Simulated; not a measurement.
Entries from a set of simulations; values are calculated unless marked as measured.

(CdSe)1(MgSe)3 [001] superlattice, started as zinc blende: from the cell to its phonons. Symmetry: P-4m2, No. 115, tetragonal system. Conventional cell: a = 4.232 Å, b = 4.232 Å, c = 11.897 Å, α = 90.00°, β = 90.00°, γ = 90.00°. Cd has 4 Se at 2.63 Å nearest. Mg has 4 Se at 2.57 Å nearest. Nearest to Mg lie 4 Se at 2.57 Å. Nearest to Se lie 2 Mg at 2.57 Å and 2 Cd at 2.63 Å. Nearest to Se lie 4 Mg at 2.57 Å. Farther neighbours and most contacts between anions are not listed. The calculation used DFT PBEsol, scalar-relativistic, plane waves, PAW, with cutoff 420 eV, 8×8×2 k-mesh, fixed occupations in one of its runs. The space group after relaxation (within 0.01 Å) is P-4m2 and the volume per atom is 26.6 Å³. The gap on the k-mesh is 1.86 eV and the highest optical mode at the zone centre (no LO-TO term) is 318 cm⁻¹. The top of the zone-centre spectrum with the field is 324 cm⁻¹. The lowest optical zone-centre mode is 44.3 cm⁻¹. The mean high-frequency dielectric constant is 5.32 and the mean static dielectric constant is 7.99. The largest Born charge (third of the trace) is 2.06 e. The imaginary modes at Γ (the only wavevector solved) are none. It took 3 runs, 5.4 min in all on 8 threads of Intel Xeon 6975P-C (Granite Rapids), shared host (the runs of this entry). The structure is stable against zone-centre distortions, since no mode there is imaginary; other wavevectors were not solved, so zone-boundary instabilities are untested. Without the field, the optical modes at Γ span 44 to 318 cm⁻¹. The structure was built from a prototype and need not be the compound's stable phase. The program's warnings: field response mesh resolution. With the field response the log warns that the k mesh is coarse for the force constants too, so the frequencies may not be converged. The starting cell was built on a prototype and not taken from a measurement, so the phase need not exist. With the macroscopic field of the longitudinal modes the top of the zone-centre spectrum lies at 324 cm⁻¹, against 318 cm⁻¹ without it. Averaged over orientations, the strongest Raman line at 532 nm and 300 K is at 44 cm⁻¹, among the modes without the field; their longitudinal partners can be Raman active too. The tensors are the static, non-resonant ones, while 532 nm light (2.33 eV) lies above the computed gap. These are harmonic frequencies at zero temperature: anharmonic shifts, linewidths and thermal expansion are left out.

```
Cd Mg Se
1.0
     2.99246    2.99246    0.00000
    -2.99246    2.99246    0.00000
     0.00000    0.00000   11.89679
Cd Mg Se
1 3 4
Cartesian
  0.0000 0.0000 0.0000
  0.0000 2.9925 3.0144
  0.0000 0.0000 5.9484
  0.0000 2.9925 8.8824
  1.4962 1.4962 1.5591
  -1.4962 1.4962 4.4811
  1.4962 1.4962 7.4157
  -1.4962 1.4962 10.3377
```

[Logs are printed without paths, hosts, clocks, repeated set-up lines and the standing remarks that a program may print on its own settings, such as how far it seeks lower states.]

[Hosts, paths, dates, database ids (printed as entryN), source tags and the programs' standing remarks are cut or masked in the printed files.]
